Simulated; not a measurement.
Records of electronic-structure calculations.

```
Work function of Pt(111): what the settings cost and change
1.0
     2.77186    0.00000    0.00000
     1.38593    2.40050    0.00000
     0.00000    0.00000   31.57928
Pt
7
Direct
  0.00000 0.00000 0.28500
  0.33333 0.33333 0.35666
  0.66667 0.66667 0.42833
  0.00000 0.00000 0.50000
  0.33333 0.33333 0.57167
  0.66667 0.66667 0.64334
  0.00000 0.00000 0.71500
# method: plane-wave DFT, PBE, built-in PAW (and 8 further levels or steps)
# program: unnamed code
# settings of one run: metal Pt, face 111, setting PBE, built-in PAW (420 eV)
# cost: 11 runs, 22 min in all on 4 threads of Arm Neoverse N1, shared host (the runs of this entry)
# notes: The program’s warnings: xc potential rough in thin density. The ladder’s slabs use the tabulated experimental lattice constant (two decimals; a low-temperature value for the alkali metals).
# work function, PBE, built-in PAW (420 eV): 5.663 eV
# work function, LDA, built-in PAW (420 eV): 6.052 eV
# work function, RPBE, built-in PAW (420 eV): 5.498 eV
# work function, r2SCAN, built-in PAW (500 eV): 5.725 eV
# work function, LDA, norm-conserving (1143 eV): 6.056 eV
# work function, PBE, all layers relaxed: 5.712 eV
# work function, PBE with spin-orbit coupling (420 eV): 5.627 eV
```

[Logs are printed without paths, hosts, clocks, repeated set-up lines and the standing remarks that a program may print on its own settings, such as how far it seeks lower states.]

[Hosts, paths, dates, database ids (printed as entryN), source tags and the programs' standing remarks are cut or masked in the printed files.]

[Maps of the electrostatic potential energy from the program leave out the sawtooth potential of an applied field or a dipole correction, so their vacuum need not be flat; planar profiles and work functions include it.]
